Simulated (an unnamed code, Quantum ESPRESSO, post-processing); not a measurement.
# Sc2CCl2 MXene, 1 layer in a field-effect set-up, part 4 of 7

How rigid are the bands of Sc2CCl2 MXene, 1 layer under field-effect doping?

Quantum ESPRESSO 7.5; plane-wave DFT, PBE, GBRV ultrasoft pseudopotentials; geometry by the unnamed code with PAW datasets.

So far. Step 3 (Ground state: neutral sheet, no gate): The run needed 24 iterations to bring the estimated error under 1e-07 Ry. Step 6 (Band structure: neutral sheet, no gate): Along this path the valence top lies at Γ and the conduction bottom at M.

## 7. Self-consistent run: charge 0.018 e against a gate

gate = .true. adds a charged plate at zgate that balances tot_charge; a barrier (block_1 to block_2, block_height) keeps the electrons off it, and dipfield leaves the far side free of field. Negative tot_charge adds electrons. The total energies that the log prints beside a gate are not used here.

The input, g1.in:

```
&control
  prefix = 'g1'
  outdir = './out'
  pseudo_dir = './pseudo'
  calculation = 'scf'
  tprnfor = .true.
  tefield = .true.
  dipfield = .true.
  gate = .true.
/
&system
  ibrav = 0
  nat = 5
  ntyp = 3
  ecutwfc = 40
  ecutrho = 200
  occupations = 'smearing'
  smearing = 'fd'
  degauss = 0.004
  edir = 3
  emaxpos = 0.194928
  eopreg = 0.01
  eamp = 0.0
  zgate = 0.206928
  block = .true.
  block_1 = 0.135573
  block_2 = 0.278282
  block_height = 2.0
  tot_charge = 0.018
  nbnd = 26
/
&electrons
  conv_thr = 1e-07
  mixing_beta = 0.4
  electron_maxstep = 120
  mixing_mode = 'local-TF'
  startingpot = 'file'
/
ATOMIC_SPECIES
  Cl  35.4500  cl_pbe_v1.4.uspp.F.UPF
  Sc  44.9559  sc_pbe_v1.uspp.F.UPF
  C   12.0110  c_pbe_v1.2.uspp.F.UPF
CELL_PARAMETERS angstrom
  3.44330453668881 0.00000000000000 0.00000000000000
  -1.72165226834440 2.98198920173872 -0.00000000000000
  0.00000000000000 -0.00000000000000 28.02912625740000
ATOMIC_POSITIONS crystal
  Cl  0.333333333333 0.666666666667 0.396454155188
  Sc  0.666666666667 0.333333333333 0.456107109714
  C   -0.000000000000 -0.000000000000 0.499999990025
  Sc  0.333333333333 0.666666666667 0.543892841122
  Cl  0.666666666667 0.333333333333 0.603545903951
K_POINTS automatic
  12 12 1 0 0 0
```

Started as:

```bash
> cp -r out/g0.save out/g1.save
> OMP_NUM_THREADS=1 mpirun -n 4 pw.x -nk 4 -in g1.in > g1.out
```

Output:

```text
[banner, memory and clock lines left out]
Program PWSCF v.7.5 starts
[citation notice left out]

[...]
Message from routine setup:
[...]
bravais-lattice index     =            0
     lattice parameter (alat)  =       6.5069  a.u.
     unit-cell volume          =    1942.1719 (a.u.)^3
     number of atoms/cell      =            5
     number of atomic types    =            3
     number of electrons       =        39.98
     number of Kohn-Sham states=           26
     kinetic-energy cutoff     =      40.0000  Ry
     charge density cutoff     =     200.0000  Ry
     scf convergence threshold =      1.0E-07
     mixing beta               =       0.4000
     number of iterations used =            8  local-TF  mixing
     Exchange-correlation= SLA  PW   PBE  PBE
                           (   1   4   3   4   0   0   0)

[...]
PseudoPot. # 1 for Cl read from file:
     ./pseudo/cl_pbe_v1.4.uspp.F.UPF
     Pseudo is Ultrasoft + core correction, Zval =  7.0
     Generated by new atomic code, or converted to UPF format
     Using radial grid of  909 points,  6 beta functions with:
                l(1) =   0
                l(2) =   0
                l(3) =   1
                l(4) =   1
                l(5) =   2
                l(6) =   2
     Q(r) pseudized with  8 coefficients,  rinner =    1.300   1.300   1.300
                                                       1.300   1.300

     PseudoPot. # 2 for Sc read from file:
     ./pseudo/sc_pbe_v1.uspp.F.UPF
     Pseudo is Ultrasoft + core correction, Zval = 11.0
     Generated by new atomic code, or converted to UPF format
     Using radial grid of  849 points,  6 beta functions with:
                l(1) =   0
                l(2) =   0
                l(3) =   1
                l(4) =   1
                l(5) =   2
                l(6) =   2
     Q(r) pseudized with  6 coefficients,  rinner =    1.200   1.200   1.200
                                                       1.200   1.200

     PseudoPot. # 3 for C  read from file:
     ./pseudo/c_pbe_v1.2.uspp.F.UPF
     Pseudo is Ultrasoft + core correction, Zval =  4.0
     Generated by new atomic code, or converted to UPF format
     Using radial grid of  721 points,  4 beta functions with:
                l(1) =   0
                l(2) =   0
                l(3) =   1
                l(4) =   1
     Q(r) pseudized with  8 coefficients,  rinner =    1.100   1.100   1.100

     atomic species   valence    mass     pseudopotential
     Cl                7.00    35.45000     Cl( 1.00)
     Sc               11.00    44.95590     Sc( 1.00)
     C                 4.00    12.01100     C ( 1.00)

      6 Sym. Ops. (no inversion) found

                                    s                        frac. trans.

      isym =  1     identity

 cryst.   s( 1) = (     1          0          0      )
                  (     0          1          0      )
                  (     0          0          1      )

 cart.    s( 1) = (  1.0000000 -0.0000000  0.0000000 )
                  (  0.0000000  1.0000000  0.0000000 )
                  (  0.0000000  0.0000000  1.0000000 )

      isym =  2     120 deg rotation - cryst. axis [0,0,1]

 cryst.   s( 2) = (     0          1          0      )
                  (    -1         -1          0      )
                  (     0          0          1      )

 cart.    s( 2) = ( -0.5000000 -0.8660254  0.0000000 )
                  (  0.8660254 -0.5000000  0.0000000 )
                  (  0.0000000  0.0000000  1.0000000 )

      isym =  3     120 deg rotation - cryst. axis [0,0,-1]

 cryst.   s( 3) = (    -1         -1          0      )
                  (     1          0          0      )
                  (     0          0          1      )

 cart.    s( 3) = ( -0.5000000  0.8660254  0.0000000 )
                  ( -0.8660254 -0.5000000  0.0000000 )
                  (  0.0000000  0.0000000  1.0000000 )

      isym =  4     inv. 180 deg rotation - cart. axis [1,0,0]

 cryst.   s( 4) = (    -1          0          0      )
                  (     1          1          0      )
                  (     0          0          1      )

 cart.    s( 4) = ( -1.0000000  0.0000000  0.0000000 )
                  (  0.0000000  1.0000000  0.0000000 )
                  (  0.0000000  0.0000000  1.0000000 )

      isym =  5     inv. 180 deg rotation - cryst. axis [0,1,0]

 cryst.   s( 5) = (     1          1          0      )
                  (     0         -1          0      )
                  (     0          0          1      )

 cart.    s( 5) = (  0.5000000  0.8660254  0.0000000 )
                  (  0.8660254 -0.5000000  0.0000000 )
                  (  0.0000000  0.0000000  1.0000000 )

      isym =  6     inv. 180 deg rotation - cryst. axis [1,1,0]

 cryst.   s( 6) = (     0         -1          0      )
                  (    -1          0          0      )
                  (     0          0          1      )

 cart.    s( 6) = (  0.5000000 -0.8660254  0.0000000 )
                  ( -0.8660254 -0.5000000  0.0000000 )
                  (  0.0000000  0.0000000  1.0000000 )

[...]
number of k points=    19  Fermi-Dirac smearing, width (Ry)=  0.0040
[...]
Dense  grid:    92969 G-vectors     FFT dimensions: (  30,  30, 240)

     Smooth grid:    66243 G-vectors     FFT dimensions: (  27,  27, 216)

[...]
Dipole                0.1579 Ry au,          0.4014 Debye
[...]
total energy              =    -265.10644194 Ry
     estimated scf accuracy    <       0.00000212 Ry

     iteration # 14     ecut=    40.00 Ry     beta= 0.40
[...]
[...]
------------------
[...]
negative rho (up, down):  3.106E-02 0.000E+00

[...]
Dipole                0.1616 Ry au,          0.4107 Debye
[...]
total energy              =    -265.10644207 Ry
     estimated scf accuracy    <       0.00000103 Ry

     iteration # 15     ecut=    40.00 Ry     beta= 0.40
[...]
[...]
------------------
[...]
negative rho (up, down):  3.109E-02 0.000E+00

[...]
Dipole                0.1621 Ry au,          0.4121 Debye
[...]
total energy              =    -265.10644203 Ry
     estimated scf accuracy    <       0.00000026 Ry

     iteration # 16     ecut=    40.00 Ry     beta= 0.40
[...]
[...]
------------------
[...]
negative rho (up, down):  3.110E-02 0.000E+00

[...]
Dipole                0.1626 Ry au,          0.4132 Debye
[...]
End of self-consistent calculation

          k = 0.0000 0.0000 0.0000 (  8447 PWs)   bands (ev):

   -50.3513 -50.3022 -29.1429 -28.8815 -28.8815 -28.8815 -28.8354 -28.8354
   -17.3762 -17.2613 -10.6901  -6.3934  -5.5019  -4.3248  -4.3248  -4.1206
    -4.1206  -2.7904  -1.9199  -1.9199   0.5588   0.5588   0.8513   1.9240
     1.9242   2.0144

     occupation numbers
     1.0000   1.0000   1.0000   1.0000   1.0000   1.0000   1.0000   1.0000
     1.0000   1.0000   1.0000   1.0000   1.0000   1.0000   1.0000   1.0000
     1.0000   1.0000   0.7609   0.7609   0.0000   0.0000   0.0000   0.0000
     0.0000   0.0000

          k = 0.0000 0.0962 0.0000 (  8379 PWs)   bands (ev):

   -50.3492 -50.3013 -29.1372 -28.9142 -28.8868 -28.8658 -28.8480 -28.8368
   -17.3415 -17.2273 -10.6370  -6.3190  -5.5498  -4.4557  -4.3513  -4.3435
    -4.1581  -2.7493  -2.1488  -1.9777   0.4368   0.6707   0.9151   1.8542
     1.9525   1.9777

     occupation numbers
     1.0000   1.0000   1.0000   1.0000   1.0000   1.0000   1.0000   1.0000
     1.0000   1.0000   1.0000   1.0000   1.0000   1.0000   1.0000   1.0000
     1.0000   1.0000   0.9953   0.9020   0.0000   0.0000   0.0000   0.0000
     0.0000   0.0000

[...]
the Fermi energy is    -1.8569 ev

!    total energy              =    -265.10644206 Ry
     estimated scf accuracy    <       0.00000006 Ry
     smearing contrib. (-TS)   =      -0.00024459 Ry
     internal energy E=F+TS    =    -265.10619747 Ry

     The total energy is F=E-TS. E is the sum of the following terms:
     one-electron contribution =   -2812.77086109 Ry
     hartree contribution      =    1405.90941480 Ry
     xc contribution           =     -49.30370305 Ry
     ewald contribution        =    1188.41286804 Ry
     electric field correction =       0.00017098 Ry
     gate field correction     =       2.64591285 Ry

     convergence has been achieved in  16 iterations

     negative rho (up, down):  3.110E-02 0.000E+00

     Forces acting on atoms (cartesian axes, Ry/au):

     atom    1 type  1   force =     0.00000000    0.00000000    0.00275128
     atom    2 type  2   force =     0.00000000    0.00000000   -0.00578394
     atom    3 type  3   force =     0.00000000   -0.00000000    0.00221687
     atom    4 type  2   force =     0.00000000    0.00000000    0.00096703
     atom    5 type  1   force =     0.00000000    0.00000000   -0.00015125
     The non-local contrib.  to forces
     atom    1 type  1   force =     0.00000000   -0.00000000    0.16667751
     atom    2 type  2   force =     0.00000000    0.00000000   -0.12775990
     atom    3 type  3   force =     0.00000000    0.00000000    0.00423182
     atom    4 type  2   force =    -0.00000000    0.00000000    0.13324604
     atom    5 type  1   force =     0.00000000    0.00000000   -0.15649396
     The ionic contribution  to forces
     atom    1 type  1   force =     0.00000000   -0.00000000  -57.19733255
     atom    2 type  2   force =    -0.00000000    0.00000000  -42.04785578
     atom    3 type  3   force =     0.00000000    0.00000000    0.00000426
     atom    4 type  2   force =     0.00000000   -0.00000000   42.04785230
     atom    5 type  1   force =    -0.00000000    0.00000000   57.19733178
     The local contribution  to forces
     atom    1 type  1   force =     0.00000000   -0.00000000   57.07726377
     atom    2 type  2   force =    -0.00000000    0.00000000   42.23090733
     atom    3 type  3   force =    -0.00000000    0.00000000    0.01655352
     atom    4 type  2   force =     0.00000000   -0.00000000  -42.13934575
     atom    5 type  1   force =    -0.00000000    0.00000000  -57.01988905
     The core correction contribution to forces
     atom    1 type  1   force =    -0.00000000    0.00000000   -0.00252788
     atom    2 type  2   force =     0.00000000   -0.00000000   -0.00447368
     atom    3 type  3   force =     0.00000000   -0.00000000   -0.00003478
     atom    4 type  2   force =    -0.00000000    0.00000000    0.00460458
     atom    5 type  1   force =     0.00000000   -0.00000000    0.00227764
     The Hubbard contrib.    to forces
     atom    1 type  1   force =     0.00000000    0.00000000    0.00000000
     atom    2 type  2   force =     0.00000000    0.00000000    0.00000000
     atom    3 type  3   force =     0.00000000    0.00000000    0.00000000
     atom    4 type  2   force =     0.00000000    0.00000000    0.00000000
     atom    5 type  1   force =     0.00000000    0.00000000    0.00000000
     The SCF correction term to forces
     atom    1 type  1   force =    -0.00000000    0.00000000    0.00020591
     atom    2 type  2   force =    -0.00000001    0.00000000    0.00057429
     atom    3 type  3   force =     0.00000000    0.00000000    0.00008508
     atom    4 type  2   force =    -0.00000000   -0.00000000   -0.00012772
     atom    5 type  1   force =     0.00000000    0.00000000    0.00027260

     Gate contribution to forces:
     atom    1 type  1   force =     0.00000000   -0.00000000   -0.02681367
     atom    2 type  2   force =     0.00000000   -0.00000000   -0.03404000
     atom    3 type  3   force =     0.00000000   -0.00000000   -0.01021204
     atom    4 type  2   force =     0.00000000   -0.00000000   -0.02212621
     atom    5 type  1   force =     0.00000000   -0.00000000   -0.00892846

     Total force =     0.006848     Total SCF correction =     0.000686
     SCF correction compared to forces is large: reduce conv_thr to get better values

[...]
```

Numbers from this step:

```
Fermi energy : -1.857 eV
```

The run needed 16 iterations to bring the estimated error under 1e-07 Ry.

## 8. Valence density

The input, g1.rho.in:

```
&inputpp
  prefix = 'g1'
  outdir = './out'
  filplot = 'g1.rho.dat'
  plot_num = 0
/
```

Started as:

```bash
> OMP_NUM_THREADS=1 mpirun -n 4 pp.x -in g1.rho.in > g1.rho.out
```

This step gave:

| Property | Result |
| --- | --- |
| electrons by integration | 39.98 e |

The density integrates to 39.982 electrons, as the 39.98 of the input ask.

## 9. Electrostatic potential

The potential should show the barrier, the kink at the plate, the step of the dipole correction and a flat far side.

The input, g1.pot.in:

```
&inputpp
  prefix = 'g1'
  outdir = './out'
  filplot = 'g1.pot.dat'
  plot_num = 11
/
```

Started as:

```bash
> OMP_NUM_THREADS=1 mpirun -n 4 pp.x -in g1.pot.in > g1.pot.out
```

Output:

```text
[banner, memory and clock lines left out]
Program POST-PROC v.7.5 starts
[citation notice left out]

[...]
./out/g1.save/

[...]
negative rho (up, down):  3.110E-02 0.000E+00

     Adding external electric field

     Computed dipole along edir(3) :
        Dipole                0.1626 Ry au,          0.4132 Debye
        Dipole field          0.0011 Ry au,

        Potential amp.       -0.1103 Ry
        Total length         52.4377 bohr

     Calling punch_plot, plot_num =  11

     Adding external electric field

     Computed dipole along edir(3) :
        Dipole                0.1626 Ry au,          0.4132 Debye
        Dipole field          0.0011 Ry au,

        Potential amp.       -0.1103 Ry
        Total length         52.4377 bohr

     Writing data to file  g1.pot.dat
     Message from routine chdens:
     namelist plot not found or invalid, exiting
```

The potential energy, planar mean oscillates, so the rows of the table below give means over windows of 1 Å about each position, cut where the curve ends. Its maxima inside the range that stand out by 2 % of the span (Å: eV): 5.8: 34.6, 11.9: -2.38, 13.5: -4.07, 14.5: -4.07, 16.1: -2.46. Its minima: 11.1: -12.2, 12.7: -10.3, 14.0: -5.93, 15.3: -10.3, 16.9: -12.3.

Electrostatic potential energy of an electron, with the sawtooth; zero at the Fermi level. The potential energy, planar mean by z; means over each step:

| z (Å) | potential energy, planar mean (eV) |
| --- | --- |
| 0 | 5.90 |
| 1 | 5.90 |
| 2 | 5.90 |
| 3 | 5.90 |
| 4 | 21.3 |
| 5 | 33.1 |
| 6 | 34.4 |
| 7 | 34.2 |
| 8 | 11.1 |
| 9 | 6.36 |
| 10 | 4.58 |
| 11 | -8.02 |
| 12 | -4.60 |
| 13 | -8.04 |
| 14 | -4.93 |
| 15 | -7.91 |
| 16 | -4.75 |
| 17 | -8.34 |
| 18 | 4.16 |
| 19 | 5.84 |
| 20 | 5.90 |
| 21 | 5.90 |
| 22 | 5.90 |
| 23 | 5.90 |
| 24 | 5.90 |
| 25 | 5.90 |
| 26 | 5.90 |
| 27 | 5.90 |

## 10. Induced charge

The planar mean oscillates, so the rows of the table below give means over windows of 1 Å about each position, cut where the curve ends. Its maxima inside the range that stand out by 2 % of the span (Å: e/Å³): 11.9: 4.8e-4, 13.7: -1.2e-4, 15.2: 1.4e-4. Its minima: 10.3: -0.00118, 12.7: -4.9e-4, 14.0: -4.0e-4, 16.9: -5.8e-5.

Planar mean against z; means over each step:

| z (Å) | planar mean (e/Å³) |
| --- | --- |
| 5 | -1.0e-8 |
| 6 | -1.9e-7 |
| 7 | -3.7e-6 |
| 8 | -2.7e-5 |
| 9 | -1.9e-4 |
| 10 | -9.1e-4 |
| 11 | -4.6e-4 |
| 12 | 2.6e-4 |
| 13 | -2.9e-4 |
| 14 | -2.2e-4 |
| 15 | 8.8e-5 |
| 16 | 2.4e-5 |
| 17 | -3.5e-5 |
| 18 | 9.0e-6 |
| 19 | 1.5e-6 |
| 20 | 2.6e-8 |

The running integral, electrons below z by z:

z (Å), running integral, electrons below z (e/Å²) and a bar from the least value:
```
        6    0.00000 ##############################
        7    0.00000 ##############################
        8   -0.00001 ##############################
        9   -0.00009 ############################
       10   -0.00064 ###################
       11   -0.00151 #####
       12   -0.00141 ######
       13   -0.00153 ####
       14   -0.00175 #
       15   -0.00180 
       16   -0.00173 #
       17   -0.00175 #
       18   -0.00176 #
       19   -0.00175 #
       20   -0.00175 #
       21   -0.00175 #
       22   -0.00175 #
       23   -0.00175 #
       24   -0.00175 #
       25   -0.00175 #
       26   -0.00175 #
       27   -0.00175 #
```

(Part 4 of 7 ends here.)

[Logs are printed without paths, hosts, clocks, repeated set-up lines and the standing remarks that a program may print on its own settings, such as how far it seeks lower states.]

[Hosts, paths, dates, database ids (printed as entryN), source tags and the programs' standing remarks are cut or masked in the printed files.]

[Maps of the electrostatic potential energy from the unnamed code leave out the sawtooth potential of an applied field or a dipole correction, so their vacuum need not be flat; planar profiles and work functions include it.]
